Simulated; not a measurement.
# Scatterers in a linear Na chain, part 2 of 5

Aim: how strongly do single defects scatter electrons in this chain?

DFT PBE, plane waves, PAW; relaxation of a chain's period (the session's first sound run).

So far. Step 2 (Relaxation of atoms and period): The cell's length comes to 3.370 Å with no moment. Step 3 (Bands of the perfect wire): At the computed energy nearest the Fermi level there are 1 channel a spin, and the thermal average gives 1.000 G₀.

### Step 4. Relaxing the junction, 14 atoms, spin none, defect HH set into the chain

This step: DFT PBE, plane waves, PAW; relaxation of a junction in a chain, ends held.

System of this step: linear Na chain, HH set into the chain. The cell holds 14 atoms: 12 Na and 2 H. Its edges and angles: a = 7.500 Å, b = 7.500 Å, c = 41.941 Å, α = 90.0°, β = 90.0°, γ = 90.0°. Regions: held atoms, 7 atoms (7 Na); free atoms, 7 atoms (5 Na and 2 H). Vacuum lies along a and b. The structure's axis is c.

7 atoms at the defect are free to relax, while 7 stay where the perfect chain has them, so that the ends still repeat as a lead.

File input.yaml:

```yaml
crystal:
  lattice:
    - [7.5, 0.0, 0.0]
    - [0.0, 7.5, 0.0]
    - [0.0, 0.0, 41.9407586644]
  atoms:
    - { symbol: Na, position: [0.5, 0.5, 0.0] }
    - { symbol: Na, position: [0.5, 0.5, 0.08034221] }
    - { symbol: Na, position: [0.5, 0.5, 0.160684419] }
    - { symbol: Na, position: [0.5, 0.5, 0.241026629] }
    - { symbol: Na, position: [0.5, 0.5, 0.321368838] }
    - { symbol: Na, position: [0.5, 0.5, 0.401711048] }
    - { symbol: Na, position: [0.5, 0.5, 0.482053257] }
    - { symbol: Na, position: [0.5, 0.5, 0.598288952] }
    - { symbol: Na, position: [0.5, 0.5, 0.678631162] }
    - { symbol: Na, position: [0.5, 0.5, 0.758973371] }
    - { symbol: Na, position: [0.5, 0.5, 0.839315581] }
    - { symbol: Na, position: [0.5, 0.5, 0.91965779] }
    - { symbol: H, position: [0.5, 0.5, 0.526675722] }
    - { symbol: H, position: [0.5, 0.5, 0.546942403] }
kpoints:
  mp_grid: { grid: [1, 1, 2] }
scf:
  occupations: { method: fermi_dirac, width: 0.05 }
hamiltonian:
  xc: pbe
relax:
  constraints: [{ sites: [0, 1, 2, 3, 9, 10, 11] }]
  f_tol: 0.03
  max_steps: 40
```

On the command line:

```bash
> dft run input.yaml --threads 4 --pin off --max-ram 8192MiB --backend cpu --events-out ev --progress --plain --runs-dir out
```

Numbers of over 12 decimals in the logs are rounded to 6 here.

The program printed:

```text
[...]
Crystal: 14 atoms, lattice volume = 2359.168 Å³
Basis set: ecut = 420 eV, 46181 PW (Γ), exchange–correlation on 108×108×576 points (8 copies of the dense FFT grid, shifted against one another)
Bands: 69, of which v1, the nominal top of the filled ones, is band 55 counted from 1 (54 counted from 0)
Symmetry: 8 space group operations
[...]
k-points: 2
[...]
SCF iter   1: F=—  HF=-17862.644318 eV  |F-HF|=—  |Δ(HF+E_count)|=         —  Δρ=2.00e-3  dr2=5.45e0  ethr=1.77e-3  ⟨swp⟩=15.0  Hψ=726  notcnv=0  defer=1
[...]
SCF iter   7: F=-17862.344818 eV  HF=-17862.344819 eV  |F-HF|=1.38e-6  |Δ(HF+E_count)|=   8.88e-6  Δρ=6.84e-6  dr2=3.01e-6  ethr=2.05e-8  ⟨swp⟩=5.0  Hψ=390  notcnv=0
SCF 1 converged in 7 iterations: F = -17862.344818 eV  dr2 = 3.01e-6
[...]
relax step   1: F+E_penalty+E_count = -17862.34481753 eV  Δ(F+E_penalty+E_count) = +0.000e0 eV  max|allowed force component| = 2.147e0 eV/Å  Δτ_max = 0.0000 Å  (7 SCF iters, dr2 threshold 2.25e-5 eV, accepted)
[...]
SCF iter   4: F=-17862.587293 eV  HF=-17862.587304 eV  |F-HF|=1.15e-5  |Δ(HF+E_count)|=   2.15e-5  Δρ=2.07e-5  dr2=3.95e-5  ethr=9.09e-8  ⟨swp⟩=3.0  Hψ=486  notcnv=0
SCF 2 converged in 4 iterations: F = -17862.587293 eV  dr2 = 3.95e-5
[...]
relax step   2: F+E_penalty+E_count = -17862.58729256 eV  Δ(F+E_penalty+E_count) = -2.425e-1 eV  max|allowed force component| = 6.367e-1 eV/Å  Δτ_max = 0.1508 Å  (4 SCF iters, dr2 threshold 1.00e-4 eV, accepted)
SCF iter   1: F=—  HF=-17862.694683 eV  |F-HF|=—  |Δ(HF+E_count)|=         —  Δρ=6.23e-4  dr2=8.37e-2  ethr=7.89e-4  ⟨swp⟩=6.5  Hψ=315  notcnv=0  defer=2
[...]
SCF iter   6: F=-17862.696097 eV  HF=-17862.696097 eV  |F-HF|=1.04e-7  |Δ(HF+E_count)|=   6.09e-7  Δρ=3.65e-6  dr2=3.97e-7  ethr=2.30e-8  ⟨swp⟩=4.0  Hψ=380  notcnv=0
SCF 3 converged in 6 iterations: F = -17862.696097 eV  dr2 = 3.97e-7
relax step   3: F+E_penalty+E_count = -17862.69609665 eV  Δ(F+E_penalty+E_count) = -1.088e-1 eV  max|allowed force component| = 2.200e-1 eV/Å  Δτ_max = 0.1920 Å  (6 SCF iters, dr2 threshold 2.53e-5 eV, accepted)
[...]
relax step   4: F+E_penalty+E_count = -17862.71078438 eV  Δ(F+E_penalty+E_count) = -1.469e-2 eV  max|allowed force component| = 1.367e-1 eV/Å  Δτ_max = 0.2000 Å  (5 SCF iters, dr2 threshold 4.26e-6 eV, accepted)
[...]
relax step   5: F+E_penalty+E_count = -17862.72731640 eV  Δ(F+E_penalty+E_count) = -1.653e-2 eV  max|allowed force component| = 7.294e-2 eV/Å  Δτ_max = 0.1105 Å  (6 SCF iters, dr2 threshold 2.23e-6 eV, accepted)
[...]
relax step   6: F+E_penalty+E_count = -17862.72856329 eV  Δ(F+E_penalty+E_count) = -1.247e-3 eV  max|allowed force component| = 3.666e-2 eV/Å  Δτ_max = 0.0622 Å  (5 SCF iters, dr2 threshold 1.52e-6 eV, accepted)
SCF iter   1: F=—  HF=-17862.729149 eV  |F-HF|=—  |Δ(HF+E_count)|=         —  Δρ=3.29e-5  dr2=5.09e-5  ethr=3.80e-6  ⟨swp⟩=3.0  Hψ=231  notcnv=0  defer=2
[...]
SCF iter   4: F=-17862.728697 eV  HF=-17862.728697 eV  |F-HF|=4.28e-8  |Δ(HF+E_count)|=   8.32e-8  Δρ=1.95e-6  dr2=8.74e-8  ethr=9.09e-11  ⟨swp⟩=5.5  Hψ=491  notcnv=0
SCF 7 converged in 4 iterations: F = -17862.728697 eV  dr2 = 8.74e-8
relax step   7: F+E_penalty+E_count = -17862.72869661 eV  Δ(F+E_penalty+E_count) = -1.333e-4 eV  max|allowed force component| = 1.140e-2 eV/Å  Δτ_max = 0.0130 Å  (4 SCF iters, accepted)
SCF converged after 4 iterations
Free energy (F): -17862.728697 eV
[...]
Internal energy: -17862.675259 eV  (E = F + TS)
E sigma→0 (E₀):  -17862.701978 eV
Entropy (-TS):   -0.053438 eV (-3.817 meV/atom)
Fermi energy:    -2.166004 eV
[...]
--- Forces (eV/Å), atoms counted from 1 ---
  atom   1  Na     0.00000000     0.00000000    -0.04166638
  atom   2  Na     0.00000000     0.00000000     0.04465241
  atom   3  Na     0.00000000     0.00000000    -0.05570087
  atom   4  Na    -0.00000000     0.00000000    -0.08048475
  atom   5  Na    -0.00000000     0.00000000     0.00069496
  atom   6  Na     0.00000000     0.00000000     0.00091784
  atom   7  Na    -0.00000000     0.00000000    -0.00181093
  atom   8  Na     0.00000000     0.00000000    -0.00343922
  atom   9  Na     0.00000000     0.00000000     0.00058237
  atom  10  Na     0.00000000     0.00000000     0.14509047
  atom  11  Na     0.00000000     0.00000000    -0.05990849
  atom  12  Na     0.00000000     0.00000000     0.04587046
  atom  13  H      0.00000000     0.00000000     0.01139569
  atom  14  H     -0.00000000     0.00000000    -0.00614661
  max |Σ_I F_I| component: 4.70e-5 eV/Å
--- Relaxed structure (7 steps of the walk, 7 accepted, 0 SCFs on fresh bases) ---
  F+E_penalty+E_count = -17862.72869661 eV   max|allowed force component| = 1.140e-2 eV/Å
  atoms:
    - { symbol: Na, position: [0.5, 0.5, 0.0] }
    - { symbol: Na, position: [0.5, 0.5, 0.08034221] }
    - { symbol: Na, position: [0.5, 0.5, 0.160684419] }
    - { symbol: Na, position: [0.5, 0.5, 0.241027] }
    - { symbol: Na, position: [0.5, 0.5, 0.315989] }
    - { symbol: Na, position: [0.5, 0.5, 0.394146] }
    - { symbol: Na, position: [0.5, 0.5, 0.467760] }
    - { symbol: Na, position: [0.5, 0.5, 0.607207] }
    - { symbol: Na, position: [0.5, 0.5, 0.680927] }
    - { symbol: Na, position: [0.5, 0.5, 0.758973371] }
    - { symbol: Na, position: [0.5, 0.5, 0.839315581] }
    - { symbol: Na, position: [0.5, 0.5, 0.91965779] }
    - { symbol: H, position: [0.5, 0.5, 0.528178] }
    - { symbol: H, position: [0.5, 0.5, 0.546385] }
```

It took 16 s on 4 threads of Intel Xeon 6975P-C (Granite Rapids), shared host; peak memory 2 GiB; 58 s of CPU time.

Relaxation path:

```csv
step,energy less that of the first step (eV),largest force component (eV/Å)
1,0.0000,2.1475
2,-0.2425,0.6367
3,-0.3513,0.2200
4,-0.3660,0.1367
5,-0.3825,0.0729
6,-0.3837,0.0367
7,-0.3839,0.0114
```

The run keeps the 8 symmetry operations that it works with, so distortions that break them were not tested.

The atoms that moved most (Å):

```csv
atom,dx,dy,dz,length
Na7,0.000,0.000,-0.599,0.599
Na8,0.000,0.000,0.374,0.374
Na6,0.000,0.000,-0.317,0.317
Na5,0.000,0.000,-0.226,0.226
Na9,0.000,0.000,0.096,0.096
H13,0.000,0.000,0.063,0.063
H14,0.000,0.000,-0.023,0.023
```

Numbers from this step:

| Property | Result |
| --- | --- |
| energy at zero smearing | -17862.7020 eV |

The largest force component on a free atom ends at 0.011 eV/Å, under the limit of 0.03. The first H ends nearest to H at 0.76 Å. 1 atom of the wire itself, hydrogen apart, moved by over 0.45 Å, up to 0.60 Å.

### Step 5. Transmission, 14 atoms, spin none, defect HH set into the chain

This step: DFT PBE, plane waves, PAW; transmission of a junction in a chain.

The cell is now read as a scatterer between two semi-infinite leads, named by two sites one period apart. The scattering states in its self-consistent potential are matched to the leads' states at each energy. One point across is taken, as for a wire in vacuum.

File input.yaml:

```yaml
crystal:
  lattice:
    - [7.5, 0.0, 0.0]
    - [0.0, 7.5, 0.0]
    - [0.0, 0.0, 41.9407586644]
  atoms:
    - { symbol: Na, position: [0.5, 0.5, 0.0] }
    - { symbol: Na, position: [0.5, 0.5, 0.08034221] }
    - { symbol: Na, position: [0.5, 0.5, 0.160684419] }
    - { symbol: Na, position: [0.5, 0.5, 0.241026629] }
    - { symbol: Na, position: [0.5, 0.5, 0.3159886011] }
    - { symbol: Na, position: [0.5, 0.5, 0.394146011] }
    - { symbol: Na, position: [0.5, 0.5, 0.4677600171] }
    - { symbol: Na, position: [0.5, 0.5, 0.6072068216] }
    - { symbol: Na, position: [0.5, 0.5, 0.6809267067] }
    - { symbol: Na, position: [0.5, 0.5, 0.758973371] }
    - { symbol: Na, position: [0.5, 0.5, 0.839315581] }
    - { symbol: Na, position: [0.5, 0.5, 0.91965779] }
    - { symbol: H, position: [0.5, 0.5, 0.528178281] }
    - { symbol: H, position: [0.5, 0.5, 0.5463849559] }
kpoints:
  mp_grid: { grid: [1, 1, 3] }
scf:
  occupations: { method: fermi_dirac, width: 0.05 }
hamiltonian:
  xc: pbe
output:
  transmission:
    e_range: [-2, 2]
    de: 0.035
    kmesh: [1, 1]
    reduced_basis: true
    leads: [[11, 0]]
  dos: { projected: true, e_range: [-4, 3] }
  write_potential: true
  write_density: true
  volumetric_format: npy
  elf: true
```

The program printed:

```text
[...]
Crystal: 14 atoms, lattice volume = 2359.168 Å³
Basis set: ecut = 420 eV, 46181 PW (Γ)
Bands: 69, of which v1, the nominal top of the filled ones, is band 55 counted from 1 (54 counted from 0)
Symmetry: 8 space group operations
[...]
k-points: 2 of 3 (time reversal used)
[...]
SCF iter   1: F=—  HF=-17862.902969 eV  |F-HF|=—  |Δ(HF+E_count)|=         —  Δρ=1.63e-3  dr2=2.09e0  ethr=1.77e-3  ⟨swp⟩=14.0  Hψ=857  notcnv=0  defer=2
[...]
SCF iter   9: F=-17862.729766 eV  HF=-17862.729766 eV  |F-HF|=5.74e-9  |Δ(HF+E_count)|=   4.52e-8  Δρ=2.34e-7  dr2=1.23e-8  ethr=9.09e-11  ⟨swp⟩=2.0  Hψ=232  notcnv=0
SCF 1 converged in 9 iterations: F = -17862.729766 eV  dr2 = 1.23e-8
[...]
transmission: 53 of 318 steps passed
transmission: 106 of 318 steps passed
[...]
transmission: 318 of 318 steps passed
WARN: The input density's exchange-correlation potential varies sharply where the density is thin. Do not read a vacuum level from v_tot or v_xc, or from such a field of the output density. On a cell that repeats whose density bears no net charge and no dipole along the vacuum's axis use v_es (v_loc + v_h of the components); under efield.dipole_correction with no amplitude use v_es + v_field, which holds any external [...]
SCF converged after 9 iterations
Free energy (F): -17862.729766 eV
[...]
Internal energy: -17862.678709 eV  (E = F + TS)
E sigma→0 (E₀):  -17862.704238 eV
Entropy (-TS):   -0.051057 eV (-3.647 meV/atom)
Fermi energy:    -2.165167 eV
[...]
--- Band table (eV) ---
  k-point 0: bands = [... 51 lower, -2.8627, -2.7407, -2.5105, -2.3290, -1.9935, -1.7459, -1.2899, -1.0216, ... 10 higher]
  k-point 1: bands = [... 51 lower, -2.8793, -2.7151, -2.5473, -2.2815, -2.0509, -1.6798, -1.3716, -0.9273, ... 10 higher]
--- Transmission ---
  basis      : 497 plane waves across, 53 finite elements along
  points     : 1, standing for a mesh of 1 x 1
[...]
crystal 0  : Na1, at the sites [11, 0], period 3.3696 Å, over 23.59 Å; its Hamiltonian steps by up to 5.0 meV
[...]
filled         : 4.3 meV over the level at which it is neutral
    channels       : 1.000000e0 a spin
[...]
junction   : crystal 0 to crystal 0, 1.68 to 40.26 Å
    transmission   : 1.738029e-1 a spin
    error estimate : 7.562882e-5 a spin from the reduction of the transverse basis, at the most 1.686686e-4 at -0.845000 eV
    conductance    : 2.3660e13 S/m² at 300 K (2.3641e13 on every other energy)
    error estimate : 0.1 % from the energy spacing and 0.0 % from band edges of the leads and from resonances (wavevectors taken as independent; lower de), 0.0 % from the reduction of the transverse basis, 0.4 % from the steps of its leads' Hamiltonians or their offsets (lay more layers), 0.0 % from the distance to neutral
    resistance     : 3.5005e-2 Ω µm² beyond half of each lead's own
```

Run time: 17 s. Hardware: 4 threads; peak memory 1.9 GiB; 58 s of CPU time.

This step gave:

```yaml
energy_at_zero_smearing: -17862.7042 eV
transmission_at_the_energy_nearest_the_fermi_level_one_spin: 0.1738
step_of_the_lead_s_hamiltonian: 5 meV
conductance_of_the_junction: 0.1718 G₀
```

The transmission, one spin by energy, zero at the Fermi level:

```csv
energy (eV),"transmission, one spin"
-2.000,0
-1.790,0
-1.615,0
-1.405,0
-1.195,0
-0.985,0
-0.810,0.0808
-0.600,0.0956
-0.390,0.117
-0.215,0.139
-0.005,0.174
0.205,0.150
0.415,0.147
0.590,0.171
0.800,0.201
1.010,0.214
1.185,0.229
1.395,0.263
1.605,0.290
1.815,0.292
```

Table of open channels of the lead, one spin by energy, zero at the Fermi level:

```csv
energy (eV),"open channels of the lead, one spin"
-0.915,0
-0.810,1
-0.705,1
-0.600,1
-0.495,1
-0.390,1
-0.285,1
-0.215,1
-0.110,1
-0.005,1
0.100,1
0.205,1
0.310,1
0.415,1
0.485,1
0.590,1
0.695,1
0.800,1
0.905,1
1.010,1
1.115,1
1.185,1
1.290,1
1.395,1
1.500,1
1.605,1
1.710,1
1.815,1
1.885,1
```

Projected DOS an atom over height of the atomic layer and energy from the Fermi level. Layers: Na Na Na Na Na Na Na H H Na Na Na Na Na (hydrogen named only where alone); broadened by a Gaussian of 0.15 eV, since few k-points sample the long cell.

Values in states/eV, 22 rows by 14 columns, each cell a mean:
```
0.34 0.35 0.19 0.16 0.36 0.49 0.24 0.12 0.12 0.24 0.50 0.38 0.16 0.18
0.50 0.53 0.31 0.12 0.29 0.60 0.34 0.11 0.11 0.34 0.62 0.32 0.12 0.28
0.25 0.23 0.64 0.41 0.08 0.55 0.47 0.08 0.08 0.45 0.54 0.09 0.41 0.65
0.40 0.43 0.37 0.64 0.17 0.41 0.56 0.07 0.07 0.52 0.40 0.15 0.65 0.40
0.58 0.61 0.27 0.66 0.44 0.24 0.69 0.06 0.06 0.67 0.24 0.43 0.70 0.28
0.54 0.48 0.72 0.28 0.83 0.10 0.80 0.05 0.05 0.88 0.10 0.91 0.33 0.67
0.65 0.61 0.75 0.43 0.85 0.20 0.95 0.05 0.04 1.01 0.18 0.96 0.51 0.70
0.84 0.91 0.72 0.99 0.49 0.72 1.10 0.04 0.04 1.01 0.64 0.54 1.09 0.75
1.22 1.21 1.22 1.01 0.80 1.42 1.00 0.03 0.03 1.00 1.53 0.92 1.09 1.31
1.04 1.02 1.01 1.17 1.44 1.35 0.58 0.02 0.02 0.63 1.41 1.30 1.00 1.01
0.18 0.19 0.24 0.33 0.39 0.30 0.11 0.00 0.00 0.09 0.23 0.26 0.21 0.19
0.00 0.00 0.01 0.01 0.01 0.01 0.00 0.00 0.00 0.00 0.00 0.01 0.00 0.00
0.00 0.00 0.00 0.00 0.00 0.00 0.00 0.00 0.00 0.00 0.00 0.00 0.00 0.00
0.00 0.00 0.00 0.00 0.00 0.00 0.00 0.00 0.00 0.00 0.00 0.00 0.00 0.00
0.00 0.00 0.00 0.00 0.00 0.00 0.00 0.00 0.00 0.00 0.00 0.00 0.00 0.00
0.00 0.00 0.00 0.00 0.00 0.00 0.00 0.00 0.00 0.00 0.00 0.00 0.00 0.00
0.00 0.00 0.00 0.00 0.00 0.00 0.00 0.00 0.00 0.00 0.00 0.00 0.00 0.00
0.00 0.00 0.00 0.00 0.00 0.00 0.00 0.00 0.00 0.00 0.00 0.00 0.00 0.00
0.00 0.00 0.00 0.00 0.00 0.00 0.00 0.00 0.00 0.00 0.00 0.00 0.00 0.00
0.00 0.00 0.00 0.00 0.00 0.00 0.00 0.00 0.00 0.00 0.00 0.00 0.00 0.00
0.00 0.00 0.00 0.00 0.00 0.00 0.00 0.00 0.00 0.00 0.00 0.00 0.00 0.00
0.00 0.00 0.00 0.00 0.00 0.00 0.00 0.00 0.00 0.00 0.00 0.00 0.00 0.00
```
Columns: height of the atomic layer (Å) from 0 to 38.6 (not evenly spaced); rows upwards: energy from the Fermi level (eV) from -3.98 to 1.47.

ELF in the ca plane at fractional y = 0.500, with atoms of Na and H within 0.2 Å of it. It is the smooth field of the valence electrons, not physical close to the nuclei.

Ten even steps from '0' (0.00 × 1e-1) to '9' (10.00 × 1e-1), each cell a mean:
```
65433222234578999999999400000038999999998764
76543322335678999999998300000027999999998765
77655444456789999999996200000015899999999876
87776665667899999999985100000004899999999987
76677777655789999987773000000002677899999876
32246886421258998532232000110001332247999632
00003784100015984100001014675200000002797200
13201561013201761022100159999620002210483012
55520340255520430455510289999940045541151155
52440230352440321533520399999950154352141252
54540230354530320544520399999950055452141254
35410450135411540245300279999830024530262035
00002772000003872000000137997410000001695100
10125885210137997310111001332001110125998410
54467887544579999865552000000002455679999864
87777766666799999999884000000003789999999987
87766555556789999999996100000014899999999886
76654333345789999999997200000016999999999875
65443222234678999999998400000027999999998764
65432222234578999999999500000038999999998754
```
Columns run along c (16.0 Å, from fractional 0.31 to 0.69 of the cell), rows up along a (7.5 Å). Atoms in or near the plane, at fractional coordinates: Na at (0.32, 0.50), Na at (0.39, 0.50), Na at (0.47, 0.50), Na at (0.61, 0.50), Na at (0.68, 0.50), H at (0.53, 0.50), H at (0.55, 0.50).

Electrostatic potential energy in the ca plane at fractional y = 0.500, with atoms of Na and H within 0.2 Å of it. With pseudopotentials it is smooth inside the atoms' cores, unlike the true potential.

Ten even steps from '0' (-47 eV) to '9' (1 eV), each cell a mean:
```
99999999999999999999999999999999999999999999
99999999999999999999999999999999999999999999
99999999999999999999999999999999999999999999
99999999999999999999999999999999999999999999
99999999999999999999999999999999999999999999
99999999999999999999999999999999999999999999
99999999999999999998999999999999998899999999
87789999887789999877889999999999987788999887
31378998741378998622589997777899862158999841
00058998610058998300278982021798840017898710
10168998720068998400378985454899850027998720
65689999865689998755789999999999875578999875
88899999988899999888899999999999988889999988
99999999999999999999999999999999999999999999
99999999999999999999999999999999999999999999
99999999999999999999999999999999999999999999
99999999999999999999999999999999999999999999
99999999999999999999999999999999999999999999
99999999999999999999999999999999999999999999
99999999999999999999999999999999999999999999
```
Columns run along c (16.0 Å, from fractional 0.31 to 0.69 of the cell; values clipped at the 3rd and 97th percentile), rows up along a (7.5 Å). Atoms in or near the plane, at fractional coordinates: Na at (0.32, 0.50), Na at (0.39, 0.50), Na at (0.47, 0.50), Na at (0.61, 0.50), Na at (0.68, 0.50), H at (0.53, 0.50), H at (0.55, 0.50).

Valence density in the ca plane at fractional y = 0.500, with atoms of Na and H within 0.2 Å of it. It is the smooth field of the valence electrons, not physical close to the nuclei.

Ten steps, logarithmic in the rise over the least value, from '0' (0 e/Å³) to '9' (18 e/Å³), each cell a mean:
```
00000000000000000000000000000000000000000000
00000000000000000000000000000000000000000000
00000000000000000000000000000000000000000000
00000000000000000000000000000000000000000000
00000000000000000000000000000000000000000000
00000000000000000000000000000000000000000000
00000000000000000000000000000000000000000000
12100000012100000122100000111000002210000012
57620000257620000377410012332100036751000157
89840000389841001699710014554200159972000379
79730000379730001588610013443100048962000269
35310000135310000244200001221000014420000134
00000000000000000000000000000000000000000000
00000000000000000000000000000000000000000000
00000000000000000000000000000000000000000000
00000000000000000000000000000000000000000000
00000000000000000000000000000000000000000000
00000000000000000000000000000000000000000000
00000000000000000000000000000000000000000000
00000000000000000000000000000000000000000000
```
Columns run along c (16.0 Å, from fractional 0.31 to 0.69 of the cell), rows up along a (7.5 Å). Atoms in or near the plane, at fractional coordinates: Na at (0.32, 0.50), Na at (0.39, 0.50), Na at (0.47, 0.50), Na at (0.61, 0.50), Na at (0.68, 0.50), H at (0.53, 0.50), H at (0.55, 0.50).

By hand: the program gives 2.3660 × 10^13 S/m² over the cell's cross-section of 56.25 Å² = 5.625 × 10^-19 m², so one cell conducts 1.331 × 10^-5 S. Divided by G0 = 2e²/h = 7.748 × 10^-5 S this is 0.172 G0, a resistance of 75.1 kΩ.

The conductance is 0.172 G₀, with 1 channel a spin open in the lead. The lead's Hamiltonian steps by 5.0 meV, which the program lets pass, though it counts in the error estimate.

[end of part 2 of 5]

[Logs are printed without paths, hosts, clocks, repeated set-up lines and the standing remarks that a program may print on its own settings, such as how far it seeks lower states.]

[Hosts, paths, dates, database ids (printed as entryN), source tags and the programs' standing remarks are cut or masked in the printed files.]
